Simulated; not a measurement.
# Dielectric response of Li2Se (110) films, part 4 of 4

Wanted: ε of antifluorite Li2Se (110) by finite fields on slabs, and the band edges against the vacuum where run.

Plane-wave DFT, PBEsol, built-in PAW.

So far, gap on the k-mesh (eV): step 2 (relaxing the slab, 12 atoms, units 4) 3.16; step 10 (atoms held, 18 atoms, units 6, field 0.05 V/Å) 3.09; step 11 (single point, 18 atoms, units 6, field -0.05 V/Å) 3.09; step 13 (relaxing the slab, 27 atoms, units 9) 2.97; step 14 (single point, 27 atoms, units 9, field 0.05 V/Å) 2.92.

## 15. Atoms held, 27 atoms, units 9, field -0.05 V/Å

Contents of input.yaml:

```yaml
crystal:
  lattice:
    - [4.24264069, 0.0, 0.0]
    - [0.0, 6.0, 0.0]
    - [0.0, 0.0, 34.9705627485]
  atoms:
    - { symbol: Se, position: [0.5, 0.5, 0.2614361376] }
    - { symbol: Li, position: [0.0, 0.7219850753, 0.2647021437] }
    - { symbol: Li, position: [0.0, 0.2780149247, 0.2647021437] }
    - { symbol: Se, position: [0.0, 0.0, 0.3193687374] }
    - { symbol: Li, position: [0.5, 0.2524614662, 0.3203702462] }
    - { symbol: Li, position: [0.5, 0.7475385338, 0.3203702462] }
    - { symbol: Se, position: [0.5, 0.5, 0.3807380486] }
    - { symbol: Li, position: [0.0, 0.7485716433, 0.3801638321] }
    - { symbol: Li, position: [0.0, 0.2514283567, 0.3801638321] }
    - { symbol: Se, position: [0.0, 0.0, 0.439987576] }
    - { symbol: Li, position: [0.5, 0.2491885491, 0.4402226698] }
    - { symbol: Li, position: [0.5, 0.7508114509, 0.4402226698] }
    - { symbol: Se, position: [0.5, 0.5, 0.4999999998] }
    - { symbol: Li, position: [0.0, 0.7489480782, 0.5] }
    - { symbol: Li, position: [0.0, 0.2510519218, 0.5] }
    - { symbol: Se, position: [0.0, 0.0, 0.5600124237] }
    - { symbol: Li, position: [0.5, 0.2491885494, 0.5597773302] }
    - { symbol: Li, position: [0.5, 0.7508114506, 0.5597773302] }
    - { symbol: Se, position: [0.5, 0.5, 0.6192619512] }
    - { symbol: Li, position: [0.0, 0.7485716431, 0.6198361678] }
    - { symbol: Li, position: [0.0, 0.2514283569, 0.6198361678] }
    - { symbol: Se, position: [0.0, 0.0, 0.6806312626] }
    - { symbol: Li, position: [0.5, 0.2524614677, 0.679629754] }
    - { symbol: Li, position: [0.5, 0.7475385323, 0.679629754] }
    - { symbol: Se, position: [0.5, 0.5, 0.7385638627] }
    - { symbol: Li, position: [0.0, 0.7219850749, 0.7352978564] }
    - { symbol: Li, position: [0.0, 0.2780149251, 0.7352978564] }
kpoints:
  mp_grid: { grid: [6, 6, 1] }
hamiltonian:
  xc: pbesol
scf:
  occupations: { method: fixed }
  convergence: { dr2_threshold: 1.0e-10 }
efield:
  axis: 3
  dipole_correction: true
  ramp_position: 0.97
  ramp_width: 0.06
  amplitude: -0.05
output:
  write_potential: true
  write_density: true
  volumetric_format: npy
```

On the command line:

```bash
$ dft run input.yaml --threads 4 --pin off --max-ram 12288MiB --backend cpu --events-out ev --progress --plain --runs-dir out
```

Numbers of over 12 decimals in the logs are rounded to 6 here.

Output:

```text
[...]
Crystal: 27 atoms, lattice volume = 890.205 Å³
Basis set: ecut = 420 eV, 17351 PW (Γ)
Bands: 126, of which v1, the nominal top of the filled ones, is band 99 counted from 1 (98 counted from 0)
Symmetry: 4 space group operations
k-points: 16 of 36
[...]
k-point 0: bands = [... 95 lower, -0.6848, -0.6204, -0.5774, -0.5321, 2.4166, 2.6614, 2.7676, 3.1013, ... 23 higher]
  k-point 1: bands = [... 95 lower, -0.7323, -0.7318, -0.6478, -0.6176, 2.6099, 2.8691, 3.0006, 3.2602, ... 23 higher]
  k-point 2: bands = [... 95 lower, -0.8858, -0.8781, -0.8342, -0.7359, 3.0525, 3.2704, 3.4421, 3.6594, ... 23 higher]
  k-point 15: bands = [... 95 lower, -1.1381, -0.9951, -0.8502, -0.6656, 4.0476, 4.2586, 4.3041, 4.4518, ... 23 higher]
[key lines of the parts left out:]
SCF converged after 13 iterations
Free energy (F): -52504.227726 eV
Fermi energy:    -0.532111 eV
Dipole field:    D = -0.021865 V/Å  (p = -0.107568 e·Å, saw-weighted, corrected)
```

The job ended after 95 s (4 threads of Arm Neoverse V1, shared host; peak memory 3.3 GiB).

The dipole is -0.108 e·Å, and the gap on the mesh 2.921 eV.

## 16. Response with the atoms held, 27 atoms, units 9

This step: plane-wave DFT, PBEsol, built-in PAW; response to a field along the normal, atoms held.

Local field over the applied field, running mean. From the potentials at -0.05 and 0.05 V/Å; running mean over 2.121 Å, taken twice. Table of local field over applied field by z:

```
z (Å)  local field over applied field
  4.5                           0.997
  5.0                           0.992
  5.5                           0.979
  6.0                           0.950
  6.5                           0.895
  7.0                           0.805
  7.5                           0.683
  8.0                           0.541
  8.5                           0.402
  9.0                           0.290
  9.5                           0.219
 10.0                           0.190
 10.5                           0.192
 11.0                           0.209
 11.5                           0.225
 12.0                           0.234
 12.5                           0.235
 13.0                           0.231
 13.5                           0.226
 14.0                           0.223
 14.5                           0.222
 15.0                           0.224
 15.5                           0.226
 16.0                           0.227
 16.5                           0.228
 17.0                           0.228
 17.5                           0.228
 18.0                           0.228
 18.5                           0.228
 19.0                           0.227
 19.5                           0.226
 20.0                           0.224
 20.5                           0.222
 21.0                           0.223
 21.5                           0.226
 22.0                           0.231
 22.5                           0.235
 23.0                           0.234
 23.5                           0.224
 24.0                           0.208
 24.5                           0.192
 25.0                           0.190
 25.5                           0.222
 26.0                           0.295
 26.5                           0.409
 27.0                           0.550
 27.5                           0.691
 28.0                           0.811
 28.5                           0.899
 29.0                           0.953
 29.5                           0.980
 30.0                           0.992
 30.5                           0.997
```

The induced dipole is that of a conductor 15.29 Å thick.

## 17. Field on, atoms free, 27 atoms, units 9, field 0.05 V/Å

This step: plane-wave DFT, PBEsol, built-in PAW.

The same pair of relaxations in the field for this thickness.

input.yaml: that of step 15 with these lines changed.

```diff
@@ -45,3 +45,6 @@
   ramp_width: 0.06
-  amplitude: -0.05
+  amplitude: 0.05
+relax:
+  f_tol: 0.0006
+  max_steps: 70
 output:
```

Output:

```text
[...]
Crystal: 27 atoms, lattice volume = 890.205 Å³
Basis set: ecut = 420 eV, 17351 PW (Γ), exchange–correlation on 60×90×480 points (8 copies of the dense FFT grid, shifted against one another)
Bands: 126, of which v1, the nominal top of the filled ones, is band 99 counted from 1 (98 counted from 0)
Symmetry: 4 space group operations
k-points: 16 of 36
[...]
- { symbol: Se, position: [0, 0, 0.559952] }
[...]
- { symbol: Se, position: [0.5, 0.5, 0.619191] }
[...]
- { symbol: Se, position: [0, 0, 0.680593] }
    - { symbol: Li, position: [0.5, 0.252440, 0.679644] }
    - { symbol: Li, position: [0.5, 0.747560, 0.679644] }
    - { symbol: Se, position: [0.5, 0.5, 0.738457] }
    - { symbol: Li, position: [0, 0.722031, 0.735392] }
    - { symbol: Li, position: [0, 0.277969, 0.735392] }
[key lines of the parts left out:]
SCF converged after 5 iterations
Free energy (F): -52504.228015 eV
Fermi energy:    -0.555393 eV
Dipole field:    D = 0.024946 V/Å  (p = 0.122722 e·Å, saw-weighted, corrected)
```

The job ended after 3.3 min (4 threads; peak memory 2.8 GiB).

No atom moved by 0.005 Å in the relaxation.

The relaxation took 4 steps and lowered the energy by 3.8e-4 eV; the largest force on the free atoms ends at 2.8e-4 eV/Å.

The dipole is 0.123 e·Å, and the gap on the mesh 2.949 eV.

## 18. Field on, atoms free, 27 atoms, units 9, field -0.05 V/Å

The opposite sign, again from the field-free geometry; the difference of the two cancels what relaxes without a field.

input.yaml: that of step 17 with these lines changed.

```diff
@@ -45,3 +45,3 @@
   ramp_width: 0.06
-  amplitude: 0.05
+  amplitude: -0.05
 relax:
```

Output:

```text
[...]
Crystal: 27 atoms, lattice volume = 890.205 Å³
Basis set: ecut = 420 eV, 17351 PW (Γ), exchange–correlation on 60×90×480 points (8 copies of the dense FFT grid, shifted against one another)
Bands: 126, of which v1, the nominal top of the filled ones, is band 99 counted from 1 (98 counted from 0)
Symmetry: 4 space group operations
k-points: 16 of 36
[...]
- { symbol: Se, position: [0, 0, 0.560078] }
[...]
- { symbol: Se, position: [0.5, 0.5, 0.619346] }
[...]
- { symbol: Se, position: [0, 0, 0.680680] }
    - { symbol: Li, position: [0.5, 0.252505, 0.679634] }
    - { symbol: Li, position: [0.5, 0.747495, 0.679634] }
    - { symbol: Se, position: [0.5, 0.5, 0.738703] }
    - { symbol: Li, position: [0, 0.721930, 0.735222] }
    - { symbol: Li, position: [0, 0.278070, 0.735222] }
[key lines of the parts left out:]
SCF converged after 5 iterations
Free energy (F): -52504.228015 eV
Fermi energy:    -0.555393 eV
Dipole field:    D = -0.024946 V/Å  (p = -0.122722 e·Å, saw-weighted, corrected)
```

Run time: 3.3 min. Hardware: 4 threads; peak memory 2.8 GiB.

Hardly anything moved in the relaxation; the energy changed by under 0.2 meV an atom.

The relaxation took 4 steps and lowered the energy by 3.8e-4 eV; the largest force on the free atoms ends at 2.8e-4 eV/Å.

The dipole is -0.123 e·Å, and the gap on the mesh 2.949 eV.

## 19. Response with the atoms relaxed, 27 atoms, units 9

This step: plane-wave DFT, PBEsol, built-in PAW; response to a field along the normal, atoms relaxed.

This step gave:

```yaml
equivalent_conductor_thickness_p_eps_0ae: 17.45 Å
inner_field_over_outer_field: 0.1274
local_eps_in_the_middle: 7.847
```

Local field over the applied field, running mean. From the potentials at -0.05 and 0.05 V/Å; running mean over 2.121 Å, taken twice. The local field over applied field by z:

```
z (Å)  local field over applied field
    5                           0.991
    6                           0.935
    7                           0.761
    8                           0.444
    9                           0.152
   10                          0.0740
   11                           0.127
   12                           0.146
   13                           0.126
   14                           0.124
   15                           0.129
   16                           0.130
   17                           0.128
   18                           0.128
   19                           0.130
   20                           0.128
   21                           0.124
   22                           0.128
   23                           0.146
   24                           0.123
   25                          0.0750
   26                           0.161
   27                           0.453
   28                           0.768
   29                           0.939
   30                           0.992
```

The induced dipole is that of a conductor 17.45 Å thick.

## 20. Electronic ε from the series

This step: plane-wave DFT, PBEsol, built-in PAW; permittivity from the thickness series, atoms held.

Each added layer adds t(1 − 1/ε) to the dipole term, so the slope against thickness gives ε without a choice of where the film ends.

This step gave:

| Quantity | Value |
| --- | --- |
| slope | 0.7713 |
| intercept of the fit | 2.422 Å |
| ε of the interior | 4.373 |

Equivalent conductor thickness against distance between the outer atoms:

```
distance between the outer atoms (Å)  equivalent conductor thickness (Å)
                                6.19                                 7.2
                               10.40                                10.4
                               16.68                                15.3
```

By hand, from the thinnest and the thickest film: slope = (15.293 − 7.200) / (16.685 − 6.193) = 0.771, so ε = 1/(1 − 0.771) = 4.37.

## 21. Static ε from the series

This step: plane-wave DFT, PBEsol, built-in PAW; permittivity from the thickness series, atoms relaxed.

The same fit for the relaxed films. The nearer its slope lies to 1, the more ε hangs on small errors.

This step gave:

```yaml
slope: 0.8742
intercept_of_the_fit: 2.860 Å
eps_of_the_interior: 7.948
```

Table of equivalent conductor thickness by distance between the outer atoms:

```
distance between the outer atoms (Å)  equivalent conductor thickness (Å)
                                6.19                                8.27
                               16.69                                17.4
```

By hand, from the thinnest and the thickest film: slope = (17.447 − 8.274) / (16.687 − 6.193) = 0.874, so ε = 1/(1 − 0.874) = 7.94. One nm of such a film has the capacitance of 3.9/7.94 = 0.49 nm of SiO₂ (its equivalent oxide thickness).

## 22. A changed input: crystal.symmetry = {"detect": false}

This step: plane-wave DFT, PBEsol, built-in PAW.

System of this step: Li2Se (110), 4 units. The cell holds 12 atoms: 4 Se and 8 Li. Cell: a = 4.243 Å, b = 6.000 Å, c = 24.364 Å, α = 90.0°, β = 90.0°, γ = 90.0°. It derives from Li2Se (antifluorite Li2Se). Vacuum lies along c.

A run with a changed input: it repeats the earlier run at 0.05 V/Å, 4 units with crystal.symmetry to detect: false.

Contents of input.yaml:

```yaml
crystal:
  lattice:
    - [4.24264069, 0.0, 0.0]
    - [0.0, 6.0, 0.0]
    - [0.0, 0.0, 24.3639610307]
  atoms:
    - { symbol: Se, position: [0.5, 0.5, 0.3729044507] }
    - { symbol: Li, position: [0.0, 0.7220523134, 0.3769613437] }
    - { symbol: Li, position: [0.0, 0.2779476866, 0.3769613437] }
    - { symbol: Se, position: [0.0, 0.0, 0.4548410481] }
    - { symbol: Li, position: [0.5, 0.2517169842, 0.457243368] }
    - { symbol: Li, position: [0.5, 0.7482830158, 0.457243368] }
    - { symbol: Se, position: [0.5, 0.5, 0.5451589513] }
    - { symbol: Li, position: [0.0, 0.7517169832, 0.5427566332] }
    - { symbol: Li, position: [0.0, 0.2482830168, 0.5427566332] }
    - { symbol: Se, position: [0.0, 0.0, 0.6270955509] }
    - { symbol: Li, position: [0.5, 0.2220523101, 0.6230386545] }
    - { symbol: Li, position: [0.5, 0.7779476899, 0.6230386545] }
  symmetry: { detect: false }
kpoints:
  mp_grid: { grid: [6, 6, 1] }
hamiltonian:
  xc: pbesol
scf:
  occupations: { method: fixed }
  convergence: { dr2_threshold: 1.0e-10 }
efield:
  axis: 3
  dipole_correction: true
  ramp_position: 0.97
  ramp_width: 0.06
  amplitude: 0.05
output:
  write_potential: true
  write_density: true
  volumetric_format: npy
```

Output:

```text
[...]
Crystal: 12 atoms, lattice volume = 620.205 Å³
Basis set: ecut = 420 eV, 12083 PW (Γ)
Bands: 56, of which v1, the nominal top of the filled ones, is band 44 counted from 1 (43 counted from 0)
Symmetry: 1 space group operations
k-points: 20 of 36 (time reversal used)
[...]
SCF iter   1: F=—  HF=-23336.761943 eV  |F-HF|=—  |Δ(HF+E_count)|=         —  Δρ=1.80e-2  dr2=6.80e0  ethr=3.10e-3  p=0.063 e·Å  D=1.84e-2 V/Å  ΔV_dip=-0.45 eV  dr2_dipole=3.91e-4  V_vac-E_F(+/−)=9.70/9.04 eV  ⟨swp⟩=5.7  Hψ=3778  notcnv=0  defer=194
[...]
SCF iter  13: F=-23334.373517 eV  HF=-23334.373517 eV  |F-HF|=1.09e-11  |Δ(HF+E_count)|=  3.17e-10  Δρ=2.88e-8  dr2=5.73e-12  ethr=1.00e-12  p=0.051 e·Å  D=1.48e-2 V/Å  ΔV_dip=-0.36 eV  dr2_dipole=1.65e-17  V_vac-E_F(+/−)=5.63/4.88 eV  ⟨swp⟩=2.5  Hψ=2104  notcnv=0
[...]
SCF 1 converged in 13 iterations: F = -23334.373517 eV  dr2 = 5.73e-12
[...]
SCF converged after 13 iterations
[...]
Free energy (F): -23334.373517 eV
[...]
Internal energy: -23334.373517 eV  (E = F + TS)
E sigma→0 (E₀):  -23334.373517 eV
Fermi energy:    -2.259961 eV
Dipole field:    D = 0.014777 V/Å  (p = 0.050649 e·Å, saw-weighted, corrected)
Work function:   not extracted (applied field tilts the vacuum); planar V_es + V_field profile in the machine report
[...]
--- Band table (eV; the first three rows and the last of 20) ---
  k-point 0: bands = [... 40 lower, -2.6625, -2.4876, -2.3142, -2.2600, 0.8977, 1.1298, 1.6840, 2.3551, ... 8 higher]
  k-point 1: bands = [... 40 lower, -2.5267, -2.4689, -2.4154, -2.3710, 1.1634, 1.2377, 1.7718, 2.3438, ... 8 higher]
  k-point 2: bands = [... 40 lower, -2.6669, -2.6169, -2.5277, -2.4017, 1.5183, 1.6480, 2.0690, 2.3750, ... 8 higher]
  k-point 19: bands = [... 40 lower, -2.8148, -2.7761, -2.5293, -2.4682, 2.5076, 2.5961, 2.7533, 2.8110, ... 8 higher]
```

Wall time 27 s (4 threads); peak memory 1.5 GiB.

This step gave:

| Quantity | Value |
| --- | --- |
| gap on the k-mesh | 3.158 eV |
| dipole along the normal | 0.05065 e·Å |

```
                     quantity  this run  earlier run  difference
dipole along the normal (e·Å)   0.05065      0.05065     -4.2e-9
       gap on the k-mesh (eV)     3.158        3.158      6.4e-9
```

Nothing in the table moves by 0.01 in its unit (for the dipole 0.5 % and 5e-5 e·Å).

## 23. Varying the input

Another changed input: it repeats the earlier run at 0.05 V/Å, 4 units with scf.occupations.method from fixed to gaussian, scf.occupations.width to 0.01 and scf.eigensolver.kind to davidson.

input.yaml: that of step 22 with these lines changed.

```diff
@@ -18,3 +18,2 @@
     - { symbol: Li, position: [0.5, 0.7779476899, 0.6230386545] }
-  symmetry: { detect: false }
 kpoints:
@@ -24,4 +23,5 @@
 scf:
-  occupations: { method: fixed }
+  occupations: { method: gaussian, width: 0.01 }
   convergence: { dr2_threshold: 1.0e-10 }
+  eigensolver: { kind: davidson }
 efield:
```

Output:

```text
[...]
Crystal: 12 atoms, lattice volume = 620.205 Å³
Basis set: ecut = 420 eV, 12083 PW (Γ)
Bands: 56, of which v1, the nominal top of the filled ones, is band 44 counted from 1 (43 counted from 0)
Symmetry: 4 space group operations
k-points: 16 of 36
[...]
SCF iter  13: F=-23334.373517 eV  HF=-23334.373517 eV  |F-HF|=1.09e-11  |Δ(HF+E_count)|=  1.38e-10  Δρ=4.77e-8  dr2=1.76e-11  ethr=1.10e-12 (applied; sched 1.00e-12)  p=0.051 e·Å  D=1.48e-2 V/Å  ΔV_dip=-0.36 eV  dr2_dipole=1.05e-13  V_vac-E_F(+/−)=4.05/3.30 eV  ⟨swp⟩=2.8  Hψ=1617  notcnv=0
SCF 1 converged in 13 iterations: F = -23334.373517 eV  dr2 = 1.76e-11
[...]
SCF converged after 13 iterations
Free energy (F): -23334.373517 eV
[...]
Internal energy: -23334.373517 eV  (E = F + TS)
E sigma→0 (E₀):  -23334.373517 eV
Fermi energy:    -0.681123 eV
Dipole field:    D = 0.014777 V/Å  (p = 0.050648 e·Å, saw-weighted, corrected)
Work function:   not extracted (applied field tilts the vacuum); planar V_es + V_field profile in the machine report
[...]
--- Band table (eV; the first three rows and the last of 16) ---
  k-point 0: bands = [... 40 lower, -2.6625, -2.4876, -2.3142, -2.2600, 0.8977, 1.1298, 1.6840, 2.3551, ... 8 higher]
  k-point 1: bands = [... 40 lower, -2.5267, -2.4689, -2.4154, -2.3710, 1.1634, 1.2377, 1.7718, 2.3438, ... 8 higher]
  k-point 2: bands = [... 40 lower, -2.6669, -2.6169, -2.5277, -2.4017, 1.5183, 1.6480, 2.0690, 2.3750, ... 8 higher]
  k-point 15: bands = [... 40 lower, -2.8148, -2.7761, -2.5293, -2.4682, 2.5076, 2.5961, 2.7533, 2.8110, ... 8 higher]
```

Wall time 27 s (4 threads); peak memory 1.3 GiB.

```
                     quantity  this run  earlier run  difference
dipole along the normal (e·Å)   0.05065      0.05065     -6.7e-7
       gap on the k-mesh (eV)     3.158        3.158     -7.7e-8
```

Nothing in the table moves by 0.01 in its unit (for the dipole 0.5 % and 5e-5 e·Å).

## 24. Summary of results

```yaml
electronic_eps_from_the_thickness_series: 4.37
static_eps_from_the_thickness_series: 7.95
local_electronic_eps_middle_of_9_units: 4.39
```

**Reading.** The films give an electronic ε of 4.37 and a static ε of 7.95. The slope of the series and the field inside the thickest film give 4.37 and 4.39, in agreement. Ions raise ε from 4.37 to 7.95. The static value rests on two thicknesses alone. The in-plane lattice constants are held at typed bulk values. Semilocal functionals tend to overestimate the electronic ε a little.

[Logs are printed without paths, hosts, clocks, repeated set-up lines and the standing remarks that a program may print on its own settings, such as how far it seeks lower states.]

[Hosts, paths, dates, database ids (printed as entryN), source tags and the programs' standing remarks are cut or masked in the printed files.]

[Maps of the electrostatic potential energy from the program leave out the sawtooth potential of an applied field or a dipole correction, so their vacuum need not be flat; planar profiles and work functions include it.]
